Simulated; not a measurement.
## Se_N in GaN (F-43m), charge −1

One charge state (−1) of a substitutional impurity in GaN (F-43m), run in a cell of 54 host atoms with 1 N taken out and 1 Se put in.

Calculated with an electronic-structure code; plane-wave PAW DFT, r2SCAN; relaxation and single points of a defect supercell at fixed charge in a uniform background.

### 1. Set-up

The cell holds 54 atoms: 27 Ga, 26 N and 1 Se. Cell: a = 9.542 Å, b = 9.542 Å, c = 9.542 Å, α = 60.0°, β = 60.0°, γ = 60.0°. It derives from GaN (space group F-43m). Nearest the centre at fractional (0.417, 0.417, 0.417): Se28 at 0.00 Å, Ga45 at 1.95 Å, Ga33 at 1.95 Å, Ga29 at 1.95 Å, Ga27 at 1.95 Å, N46 at 3.18 Å, N34 at 3.18 Å, N44 at 3.18 Å. The cell carries charge −1.

As a file:

```xyz
54
Lattice="0.0000 6.7473 6.7473 6.7473 0.0000 6.7473 6.7473 6.7473 0.0000" Properties=species:S:1:pos:R:3 pbc="T T T"
Ga    0.0000    0.0000    0.0000
N     1.1245    1.1245    1.1245
Ga    2.2491    2.2491    0.0000
N     3.3736    3.3736    1.1245
Ga    4.4982    4.4982    0.0000
N     5.6227    5.6227    1.1245
Ga    2.2491    0.0000    2.2491
N     3.3736    1.1245    3.3736
Ga    4.4982    2.2491    2.2491
N     5.6227    3.3736    3.3736
Ga    6.7473    4.4982    2.2491
N     7.8718    5.6227    3.3736
Ga    4.4982    0.0000    4.4982
N     5.6227    1.1245    5.6227
Ga    6.7473    2.2491    4.4982
N     7.8718    3.3736    5.6227
Ga    8.9964    4.4982    4.4982
N    10.1209    5.6227    5.6227
Ga    0.0000    2.2491    2.2491
N     1.1245    3.3736    3.3736
Ga    2.2491    4.4982    2.2491
N     3.3736    5.6227    3.3736
Ga    4.4982    6.7473    2.2491
N     5.6227    7.8718    3.3736
Ga    2.2491    2.2491    4.4982
N     3.3736    3.3736    5.6227
Ga    4.4982    4.4982    4.4982
Se    5.6227    5.6227    5.6227
Ga    6.7473    6.7473    4.4982
N     7.8718    7.8718    5.6227
Ga    4.4982    2.2491    6.7473
N     5.6227    3.3736    7.8718
Ga    6.7473    4.4982    6.7473
N     7.8718    5.6227    7.8718
Ga    8.9964    6.7473    6.7473
N    10.1209    7.8718    7.8718
Ga    0.0000    4.4982    4.4982
N     1.1245    5.6227    5.6227
Ga    2.2491    6.7473    4.4982
N     3.3736    7.8718    5.6227
Ga    4.4982    8.9964    4.4982
N     5.6227   10.1209    5.6227
Ga    2.2491    4.4982    6.7473
N     3.3736    5.6227    7.8718
Ga    4.4982    6.7473    6.7473
N     5.6227    7.8718    7.8718
Ga    6.7473    8.9964    6.7473
N     7.8718   10.1209    7.8718
Ga    4.4982    4.4982    8.9964
N     5.6227    5.6227   10.1209
Ga    6.7473    6.7473    8.9964
N     7.8718    7.8718   10.1209
Ga    8.9964    8.9964    8.9964
N    10.1209   10.1209   10.1209
```

Screening for the image-charge correction: ε∞ = 6.00, ε0 = 10.56, computed on the host (DFPT, PBEsol, on the r2SCAN cell), and a cell off the functional's own equilibrium shifts the ionic part.

The cell's shortest repeat is 9.5 Å.

The run is spin-polarised, with the moment locked to 2 μB.

### 2. Relaxing the atoms, r2SCAN

Random displacements of about 0.05 Å break the site symmetry at the start, so that the relaxation can reach a distorted minimum if there is one. Forces are taken on a 2×2×2 shifted mesh. The cell holds 1 electron more than the neutral one, with a uniform background that keeps it neutral on the whole. The moment is locked at 2 μB to get this spin state; other moments, where tried, are runs of their own.

Input file qm1_M2.relax/input.yaml:

```yaml
crystal:
  lattice:
    - [0.0, 2.24909694, 2.24909694]
    - [2.24909694, 0.0, 2.24909694]
    - [2.24909694, 2.24909694, 0.0]
  atoms:
    - { symbol: Ga, position: [0.0, 0.0, 0.0] }
    - { symbol: "N", position: [0.25, 0.25, 0.25] }
  supercell: [3, 3, 3]
  defects: [{ substitution: { at: 27, symbol: Se } }]
total_charge: -1
basis:
  ecutwfc: 500
  xc_grid: 2
hamiltonian:
  xc: r2scan
  pseudopotentials: { kind: paw, paw: { folder: soft_1 } }
kpoints:
  mp_grid: { grid: [2, 2, 2], shift: [0.5, 0.5, 0.5] }
magnetization:
  spin_polarized: true
  initial_magnetization: 2
  spin_locking: { lock_magnetization: hard }
scf:
  occupations: { method: fixed }
  max_iter: 60
output:
  forces: true
  charged_corrections: { epsilon: 6.0, static_epsilon: 10.56 }
relax:
  f_tol: 0.02
  max_steps: 80
  random_displacement: { amplitude: 0.05, seed: 2471 }
checkpoint:
  write: "../qm1_M2.relax.run"
  compress: false
  write_wavefunctions: true
  write_every: 100000
```

Started as:

```bash
$ dft run input.yaml --threads 8 --pin off --max-ram 15073MiB --backend cpu --events-out ev --progress --plain --runs-dir out
```

Numbers of over 12 decimals in the logs are rounded to 6 here.

The log of the run:

```text
[... repeated set-up lines and file paths are left out, and long positions are rounded to six places ...]
Warning: This run holds its total moment fixed (magnetization.spin_locking.lock_magnetization: hard) and mixes its density by anderson or broyden (scf.mixing.algorithm, typed or taken by auto). [...]
Engine: dft, x86_64-unknown-linux-gnu
Pseudopotentials: kind: paw
Pseudopotential: Ga, paw, valence charge 13, recommended cutoff 500 eV (meta_gga), soft_1/Ga.paw
Pseudopotential: N, paw, valence charge 5, recommended cutoff 500 eV (meta_gga), soft_1/N.paw
Pseudopotential: Se, paw, valence charge 16, recommended cutoff 500 eV (meta_gga), soft_1/Se.paw
Functional definition: r2SCAN
  parameter k0 = 0.174
  parameter k1 = 0.065
  parameter a1 = 4.9479
  exchange = r2scan_x(k0 = k0, k1 = k1, a1 = a1)
  correlation = r2scan_c
Crystal: 54 atoms, lattice volume = 614.353 Å³
Basis set: ecut = 500 eV, 15593 PW (Γ), exchange–correlation on 144×144×144 points (8 copies of the dense FFT grid, shifted against one another)
Bands: 304, of which v1, the nominal top of the filled ones, is band 249 counted from 1 (248 counted from 0)
Symmetry: 1 space group operations
k-points: 4 of 8 (time reversal used)
Non-local potential: Ga, projectors of the file, l = 0: 2, l = 1: 2, l = 2: 3, l = 3: 1
Non-local potential: N, projectors of the file, l = 0: 2, l = 1: 2, l = 2: 1
Non-local potential: Se, projectors of the file, l = 0: 2, l = 1: 2, l = 2: 3, l = 3: 1
PAW form: soft (Blöchl's): semilocal exchange-correlation on the pseudo side does not see the compensation charge
PAW frozen core: Ga, regenerated for the run's functional (the file was generated under x = pbe(κ = 0.804, μ = 0.219515), c = pbe(β = 0.066725))
PAW frozen core: N, regenerated for the run's functional (the file was generated under x = pbe(κ = 0.804, μ = 0.219515), c = pbe(β = 0.066725))
PAW frozen core: Se, regenerated for the run's functional (the file was generated under x = pbe(κ = 0.804, μ = 0.219515), c = pbe(β = 0.066725))
PAW one-centre angular grid: Ga, 590 points (default); XC on 160 Gauss nodes
PAW one-centre angular grid: N, 302 points (default); XC on 160 Gauss nodes
PAW one-centre angular grid: Se, 590 points (default); XC on 160 Gauss nodes
Initial density: superposition of atomic densities (chi_scale 0.1, normalization cell, long waves kept (reshape's long-wave potential 0.14 eV rms))
Starting moments: Σ|m| = 2 μB on 54 of 54 sites
Initial wavefunctions: pseudopotential atomic-orbital guess
Functional: x = r2scan, c = r2scan; τ floored in thin density (d = 2e-4 eV/Å³)
SCF iter   1: F=—  HF=-117839.384936 eV  |F-HF|=—  |Δ(HF+E_count)|=         —  Δρ=5.63e-2 (↑5.23e-2 ↓5.63e-2)  dr2=6.32e1  dr2_τ=1.94e0  dr2_m=9.86e-2  M=2.000 μB ∫|m|=2.049 μB  β_m=1.20  ethr=3.10e-3  ⟨swp⟩=4.0  Hψ=6529  notcnv=0  defer=410
preconditioner: auto → Resta (q_TF=auto, 2.634 Å⁻¹)  ε∞=4.5  [insulator: Δε(μ)=0.090 eV  Ē_g=17.763 eV  n_scr=180 (ndim 8)  ℏωp=33.1 eV  f_vac=0.000  ε∞_Penn≈4.5]
spin=Collinear: Resta preconditioning applied to the charge; magnetization (m = ρ↑ − ρ↓) channel mixes plain (no charge-response kernel on spin).
SCF iter   2: F=—  HF=-117830.007594 eV  |F-HF|=—  |Δ(HF+E_count)|=    9.38e0  Δρ=3.49e-2 (↑3.49e-2 ↓3.39e-2)  dr2=2.12e1  dr2_τ=1.01e-1  dr2_m=1.09e-2  M=2.000 μB ∫|m|=2.049 μB  β_m=1.20  ethr=3.10e-3  ⟨swp⟩=2.0  Hψ=3960  notcnv=0  defer=401  κ⁻¹=1.0e0(r=1)
SCF iter   3: F=—  HF=-117828.865203 eV  |F-HF|=—  |Δ(HF+E_count)|=    1.14e0  Δρ=1.76e-2 (↑1.63e-2 ↓1.76e-2)  dr2=3.77e0  dr2_τ=2.07e-2  dr2_m=9.67e-3  M=2.000 μB ∫|m|=2.042 μB  β_m=1.20  ethr=3.10e-3  ⟨swp⟩=2.0  Hψ=2958  notcnv=0  defer=404  κ⁻¹=8.2e-2(r=2)
SCF iter   4: F=—  HF=-117828.949876 eV  |F-HF|=—  |Δ(HF+E_count)|=   8.47e-2  Δρ=9.59e-3 (↑9.59e-3 ↓9.19e-3)  dr2=1.14e0  dr2_τ=1.10e-2  dr2_m=1.93e-3  M=2.000 μB ∫|m|=2.051 μB  β_m=1.20  ethr=7.57e-4  ⟨swp⟩=2.0  Hψ=2383  notcnv=0  defer=418  κ⁻¹=1.1e-2(r=3)
SCF iter   5: F=—  HF=-117828.913346 eV  |F-HF|=—  |Δ(HF+E_count)|=   3.65e-2  Δρ=2.09e-3 (↑2.09e-3 ↓1.72e-3)  dr2=5.42e-2  dr2_τ=4.21e-4  dr2_m=1.76e-3  M=2.000 μB ∫|m|=2.052 μB  β_m=1.20  ethr=2.29e-4  ⟨swp⟩=2.2  Hψ=3035  notcnv=0  defer=422  κ⁻¹=1.3e-3(r=4)
SCF iter   6: F=—  HF=-117828.933138 eV  |F-HF|=—  |Δ(HF+E_count)|=   1.98e-2  Δρ=1.64e-3 (↑1.57e-3 ↓1.64e-3)  dr2=2.74e-2  dr2_τ=1.87e-4  dr2_m=5.30e-5  M=2.000 μB ∫|m|=2.055 μB  β_m=1.20  ethr=1.09e-5  ⟨swp⟩=2.9  Hψ=3361  notcnv=0  defer=424  κ⁻¹=1.5e-4(r=5)
SCF iter   7: F=—  HF=-117828.959312 eV  |F-HF|=—  |Δ(HF+E_count)|=   2.62e-2  Δρ=5.58e-4 (↑5.58e-4 ↓4.53e-4)  dr2=2.85e-3  dr2_τ=1.55e-5  dr2_m=9.44e-5  M=2.000 μB ∫|m|=2.056 μB  β_m=1.20  ethr=5.50e-6  ⟨swp⟩=2.8  Hψ=4009  notcnv=0  defer=424  κ⁻¹=2.8e-5(r=6)
SCF iter   8: F=—  HF=-117828.959952 eV  |F-HF|=—  |Δ(HF+E_count)|=   6.40e-4  Δρ=2.07e-4 (↑1.75e-4 ↓2.07e-4)  dr2=4.87e-4  dr2_τ=2.86e-6  dr2_m=5.91e-6  M=2.000 μB ∫|m|=2.054 μB  β_m=1.20  ethr=5.73e-7  ⟨swp⟩=2.0  Hψ=4440  notcnv=0  defer=424  κ⁻¹=1.1e-5(r=7)
SCF iter   9: F=—  HF=-117828.960041 eV  |F-HF|=—  |Δ(HF+E_count)|=   8.88e-5  Δρ=1.05e-4 (↑1.05e-4 ↓9.35e-5)  dr2=9.96e-5  dr2_τ=1.02e-6  dr2_m=1.98e-6  M=2.000 μB ∫|m|=2.054 μB  β_m=1.20  ethr=9.77e-8  ⟨swp⟩=2.0  Hψ=4017  notcnv=0  defer=424  κ⁻¹=3.3e-6(r=8)
SCF iter  10: F=—  HF=-117828.960225 eV  |F-HF|=—  |Δ(HF+E_count)|=   1.84e-4  Δρ=4.05e-5 (↑4.05e-5 ↓3.92e-5)  dr2=1.27e-5  dr2_τ=1.81e-7  dr2_m=2.94e-7  M=2.000 μB ∫|m|=2.054 μB  β_m=1.20  ethr=2.00e-8  ⟨swp⟩=2.0  Hψ=3986  notcnv=0  defer=424  κ⁻¹=1.1e-6(r=8)
SCF iter  11: F=—  HF=-117828.960274 eV  |F-HF|=—  |Δ(HF+E_count)|=   4.93e-5  Δρ=2.45e-5 (↑2.42e-5 ↓2.45e-5)  dr2=4.92e-6  dr2_τ=5.11e-8  dr2_m=3.26e-8  M=2.000 μB ∫|m|=2.054 μB  β_m=1.20  ethr=2.01e-9  ⟨swp⟩=3.5  Hψ=6452  notcnv=0  κ⁻¹=1.1e-6(r=8)
SCF iter  12: F=-117828.960294 eV  HF=-117828.960289 eV  |F-HF|=4.71e-6  |Δ(HF+E_count)|=   1.50e-5  Δρ=1.47e-5 (↑1.47e-5 ↓1.44e-5)  dr2=1.98e-6  dr2_τ=1.83e-8  dr2_m=1.07e-8  M=2.000 μB ∫|m|=2.054 μB  ethr=9.88e-10  ⟨swp⟩=3.0  Hψ=6340  notcnv=0
SCF 1 converged in 12 iterations: F = -117828.960294 eV  dr2 = 1.98e-6
  greatest PAW one-centre occupation: 1.000 electrons in one spin orbital (limit 2), on the Se atom at site 27 (counted from 0), in its partial waves of l = 2
relax step   1: F+E_penalty+E_count = -117828.96029400 eV  Δ(F+E_penalty+E_count) = +0.000e0 eV  max|allowed force component| = 8.652e0 eV/Å  Δτ_max = 0.0000 Å  (12 SCF iters, dr2 threshold 1.00e-5 eV, accepted)
[... the SCF cycles and remarks between the steps are left out from here to the last step ...]
[...]
SCF iter   2: F=—  HF=-117837.573895 eV  |F-HF|=—  |Δ(HF+E_count)|=   3.37e-4  Δρ=1.36e-4 (↑1.36e-4 ↓1.32e-4)  dr2=1.56e-4  dr2_τ=3.20e-7  dr2_m=2.13e-7  M=2.000 μB ∫|m|=2.088 μB  β_m=1.20  ethr=7.92e-8  ⟨swp⟩=2.0  Hψ=4623  notcnv=0  defer=414  κ⁻¹=1.0e0(r=1)
SCF iter   3: F=—  HF=-117837.573881 eV  |F-HF|=—  |Δ(HF+E_count)|=   1.36e-5  Δρ=7.35e-5 (↑6.98e-5 ↓7.35e-5)  dr2=4.43e-5  dr2_τ=1.39e-7  dr2_m=8.92e-8  M=2.000 μB ∫|m|=2.088 μB  β_m=1.20  ethr=3.13e-8  ⟨swp⟩=2.0  Hψ=4007  notcnv=0  defer=401  κ⁻¹=1.3e-1(r=2)
SCF iter   4: F=—  HF=-117837.573848 eV  |F-HF|=—  |Δ(HF+E_count)|=   3.34e-5  Δρ=1.56e-5 (↑1.56e-5 ↓1.42e-5)  dr2=4.24e-6  dr2_τ=1.83e-8  dr2_m=2.66e-8  M=2.000 μB ∫|m|=2.088 μB  β_m=1.20  ethr=8.90e-9  ⟨swp⟩=2.0  Hψ=4023  notcnv=0  defer=401  κ⁻¹=5.7e-3(r=3)
SCF iter   5: F=—  HF=-117837.573851 eV  |F-HF|=—  |Δ(HF+E_count)|=   2.79e-6  Δρ=9.34e-6 (↑8.87e-6 ↓9.34e-6)  dr2=1.71e-6  dr2_τ=5.25e-9  dr2_m=1.38e-8  M=2.000 μB ∫|m|=2.088 μB  β_m=1.20  ethr=8.52e-10  ⟨swp⟩=2.0  Hψ=4023  notcnv=0  defer=401  κ⁻¹=2.4e-3(r=4)
SCF iter   6: F=—  HF=-117837.573852 eV  |F-HF|=—  |Δ(HF+E_count)|=   1.14e-6  Δρ=4.96e-6 (↑4.96e-6 ↓4.96e-6)  dr2=4.80e-7  dr2_τ=1.90e-9  dr2_m=3.91e-9  M=2.000 μB ∫|m|=2.088 μB  β_m=1.20  ethr=3.43e-10  ⟨swp⟩=2.0  Hψ=4023  notcnv=0  defer=401  κ⁻¹=5.3e-4(r=5)
SCF iter   7: F=—  HF=-117837.573852 eV  |F-HF|=—  |Δ(HF+E_count)|=   6.18e-8  Δρ=1.58e-6 (↑1.58e-6 ↓1.49e-6)  dr2=5.20e-8  dr2_τ=2.48e-10  dr2_m=1.10e-9  M=2.000 μB ∫|m|=2.088 μB  β_m=1.20  ethr=2.01e-11  ⟨swp⟩=2.0  Hψ=8020  notcnv=0  κ⁻¹=1.5e-4(r=6)
SCF iter   8: F=-117837.573852 eV  HF=-117837.573852 eV  |F-HF|=2.35e-8  |Δ(HF+E_count)|=   1.28e-9  Δρ=7.77e-7 (↑7.52e-7 ↓7.77e-7)  dr2=1.48e-8  dr2_τ=5.03e-11  dr2_m=5.28e-11  M=2.000 μB ∫|m|=2.088 μB  ethr=1.04e-11  ⟨swp⟩=3.0  Hψ=6440  notcnv=0
SCF 11 converged in 8 iterations: F = -117837.573852 eV  dr2 = 1.48e-8
relax step  11: F+E_penalty+E_count = -117837.57385202 eV  Δ(F+E_penalty+E_count) = -3.142e-4 eV  max|allowed force component| = 9.580e-3 eV/Å  Δτ_max = 0.0048 Å  (8 SCF iters, accepted)
NSCF: frozen V_eff on 4 k-points
the band table was solved once a step of the walk had ended and its energy, with any forces and stress, was formed, with the checks that follow a solve (9188 applications of the Hamiltonian). They found nothing against the state; [...]
iter 1 solved again at ethr=2.97e-12 eV; its pass at ethr=3.10e-3 eV (dr2=1.48e-8 eV) is discarded
SCF iter   1: F=—  HF=-117837.573852 eV  |F-HF|=—  |Δ(HF+E_count)|=         —  Δρ=7.77e-7 (↑7.52e-7 ↓7.77e-7)  dr2=1.48e-8  dr2_τ=5.03e-11  dr2_m=5.29e-11  M=2.000 μB ∫|m|=2.088 μB  β_m=1.20  ethr=2.97e-12  ⟨swp⟩=2.1  Hψ=8722  notcnv=0
SCF iter   2: F=-117837.573852 eV  HF=-117837.573852 eV  |F-HF|=1.36e-8  |Δ(HF+E_count)|=   1.42e-8  Δρ=5.85e-7 (↑5.82e-7 ↓5.85e-7)  dr2=8.67e-9  dr2_τ=2.67e-11  dr2_m=3.53e-12  M=2.000 μB ∫|m|=2.088 μB  ethr=2.97e-12  ⟨swp⟩=2.2  Hψ=4458  notcnv=0
SCF 12 converged in 2 iterations: F = -117837.573852 eV  dr2 = 8.67e-9
NSCF: frozen V_eff on 4 k-points
the band table was solved once a step of the walk had ended and its energy, with any forces and stress, was formed, with the checks that follow a solve (7139 applications of the Hamiltonian). They found nothing against the state; [...]
SCF converged after 2 iterations
Stability not checked: this state was not tested for a lower state beside it, because the mixer in use, unlike msr1, does not test its closes by its own steps (another_mixer; see scf.mixing.algorithm and scf.lower_state_search)
Magnetization: 2.0000 μB (250.0000 up, 248.0000 down)
Absolute magnetization: 2.0775 μB (∫|ρ↑−ρ↓|, with the PAW one-centre terms)
Spin contamination: 0.0040 ħ² per cell (⟨S²⟩ above its minimum at these occupations)
Per-site moments (μB) at R_I (Å): [(0.00331951, 0.803558), (0.027394, 0.803510), (0.00473313, 0.790987), [... 51 left out ...]
Free energy (F): -117837.573852 eV
Harris-Foulkes:  -117837.573852 eV  (|F-HF|=1.36e-8)
Internal energy: -117837.573852 eV  (E = F + TS)
E sigma→0 (E₀):  -117837.573852 eV
Fermi energy:    13.104304 (↑ 13.593355, ↓ 9.782078) eV
--- Per-component energies (eV) ---
  E_band       = -622.025911
  E_kinetic    = 6522.837542
  E_local      = -40033.993041  (includes V_loc(G=0)·N_el)
  E_nonlocal   = -1820.618058
  E_hartree    = 25352.065774
  E_xc         = -3173.995219
  E_vxc        = -3829.035682  (∫ρ·V_xc dr)
  E_paw        = -59824.484070  (= ΣΔE_a)
  E_vpaw       = -12373.507950  (= ΣTr[D̂ρ^β])
  E_aug_tail   = 0.000578  (compensation charges beyond the density's cutoff)
  E_vtau       = 208.158437  (kinetic-family band-sum trace: ∫τ·v_τ [+ j·A + Jᵃ·Aᵃ] dr)
  E_ewald      = -44839.221150
  E_core_change = -20.166209  (= ΣΔE_core)
  E_smearing   = -0.000000  (= −TS)
  E_closure    = -0.000000  (closes the sum)
  E_deformation_potential = -18.432533  (in the stress; not in F)
  Σ components = -117837.573852   (vs F -117837.573852, Δ=0.00e0)
--- Forces (eV/Å), atoms counted from 1 ---
  atom   1  Ga    -0.00016927    -0.00119593    -0.00337470
  atom   2  N     -0.00001002     0.00013075    -0.00241261
  [... 24 atoms left out ...]
  atom  27  Ga     0.00484131     0.00514474     0.00953807
  atom  28  Se    -0.00927074     0.00565846     0.00031542
  atom  29  Ga     0.00103845     0.00198334     0.00200046
  atom  30  N     -0.00140049    -0.00051317     0.00634859
  [... 2 atoms left out ...]
  atom  33  Ga    -0.00407371     0.00181533     0.00136837
  atom  34  N      0.00077516    -0.00283291     0.00240801
  [... 5 atoms left out ...]
  atom  40  N      0.00182597    -0.00274277     0.00008968
  [... 3 atoms left out ...]
  atom  44  N      0.00246701     0.00088021    -0.00302933
  atom  45  Ga    -0.00083573    -0.00211723     0.00102508
  atom  46  N      0.00017226     0.00025879     0.00031515
  [... 8 atoms left out ...]
  max |Σ_I F_I| component: 4.36e-3 eV/Å
--- Charged-cell corrections in eV (Makov–Payne, q = -1.000 e, ε = 10.560) ---
  F (periodic)     = -117837.573852  (uncorrected; the corrections below are reported, never added to it)
  E_corr1          = +0.231646  (monopole, q²α_M/2εL)
  F Makov-Payne    = -117837.342206  (F + E_corr1; no measured alignment; for a localised charge, not one spread in a band: unchecked)
  no potential alignment in this run, which stands beside a crystal: run the host's input off dft write-host-input, and read the two finished runs by dft place-levels (neither reads a slab, a wire or a sheet, whose cell leaves a vacuum)
--- Band table (eV; the first three rows and the last of 8) ---
  k-point 0 ↑: bands = ["-37.6921", "-37.6920", "-37.6774", "-37.6749", [... 296 left out ...] "19.5055", "20.0222", "20.0225", "20.1540"]
  k-point 1 ↑: bands = ["-37.6921", "-37.6920", "-37.6774", "-37.6749", [... 296 left out ...] "19.1997", "19.5330", "19.5992", "19.7825"]
  [... further k-points left out ...]
--- Relaxed structure (11 steps of the walk, 10 accepted, 0 SCFs on fresh bases) ---
  F+E_penalty+E_count = -117837.57385202 eV   max|allowed force component| = 9.580e-3 eV/Å
  atoms:
    - { symbol: Ga, position: [0.000326, -0.000241, 0.000942] }
    - { symbol: N, position: [0.083658, 0.083130, 0.084270] }
    [... 24 atoms left out ...]
    - { symbol: Ga, position: [0.310115, 0.309525, 0.310781] }
    - { symbol: Se, position: [0.412014, 0.411761, 0.412698] }
    - { symbol: Ga, position: [0.320645, 0.320104, 0.708036] }
    - { symbol: N, position: [0.417142, 0.416611, 0.756479] }
    [... 2 atoms left out ...]
    - { symbol: Ga, position: [0.320566, 0.707124, 0.321221] }
    - { symbol: N, position: [0.417175, 0.755326, 0.417830] }
    [... 5 atoms left out ...]
    - { symbol: N, position: [0.754252, 0.077661, 0.418832] }
    [... 3 atoms left out ...]
    - { symbol: N, position: [0.754260, 0.417647, 0.078821] }
    - { symbol: Ga, position: [0.707417, 0.320100, 0.321292] }
    - { symbol: N, position: [0.755838, 0.416630, 0.417804] }
    [... 8 atoms left out ...]
```

It took 14 min on 8 threads of Intel Xeon Platinum 8259CL at 2.50GHz (Skylake/Cascade Lake), shared host; peak memory 10 GiB; 1.5 h of CPU time.

Relaxation path:

| step | energy less that of the first step (eV) | largest force component (eV/Å) |
| --- | --- | --- |
| 1 | 0.0000 | 8.6518 |
| 2 | -6.2562 | 2.9554 |
| 3 | -8.4192 | 0.3274 |
| 4 | -8.4690 | 0.0977 |
| 5 | -8.4772 | 0.1367 |
| 6 | -8.4963 | 0.2159 |
| 7 | -8.5781 | 0.2060 |
| 8 | -8.3734 | 0.9119 |
| 9 | -8.6099 | 0.0997 |
| 10 | -8.6132 | 0.0272 |
| 11 | -8.6136 | 0.0096 |

Relaxation step 8 was tried and not accepted.

The atoms that moved most (Å, from the sites as typed, ahead of the random displacement, the mean shift of all atoms taken out):

| atom | dx | dy | dz | length |
| --- | --- | --- | --- | --- |
| Ga27 | -0.316 | -0.316 | -0.316 | 0.548 |
| Ga33 | 0.188 | -0.175 | 0.188 | 0.318 |
| Ga45 | -0.174 | 0.187 | 0.187 | 0.316 |
| Ga29 | 0.186 | 0.187 | -0.174 | 0.316 |
| Se28 | -0.063 | -0.065 | -0.064 | 0.111 |
| N22 | -0.042 | 0.081 | -0.042 | 0.101 |
| N10 | 0.081 | -0.042 | -0.042 | 0.101 |
| N26 | -0.042 | -0.042 | 0.081 | 0.100 |

The largest force component ends at 0.0096 eV/Å, within the tolerance of 0.02 eV/Å. The energy fell by 8.61 eV, counted from the randomly displaced start.

Neighbours of Se28 at the end:

| atom | distance (Å) |
| --- | --- |
| Ga29 | 2.304 |
| Ga33 | 2.304 |
| Ga45 | 2.304 |
| Ga27 | 2.384 |
| N10 | 3.152 |
| N26 | 3.153 |
| N22 | 3.154 |
| N16 | 3.226 |
| N32 | 3.226 |
| N12 | 3.227 |
| N44 | 3.228 |
| N24 | 3.228 |
| N40 | 3.229 |

(Continued in part 2 of 2.)

[Logs are printed without paths, hosts, clocks, repeated set-up lines and the standing remarks that a program may print on its own settings, such as how far it seeks lower states.]

[Hosts, paths, dates, database ids (printed as entryN), source tags and the programs' standing remarks are cut or masked in the printed files.]

[A defect's name tells the site on which it was built; relaxed atoms can leave that site.]

[For some hosts the program warned that the k-mesh of the response run may be too coarse for force constants and the static dielectric constant; such warnings are not shown here.]
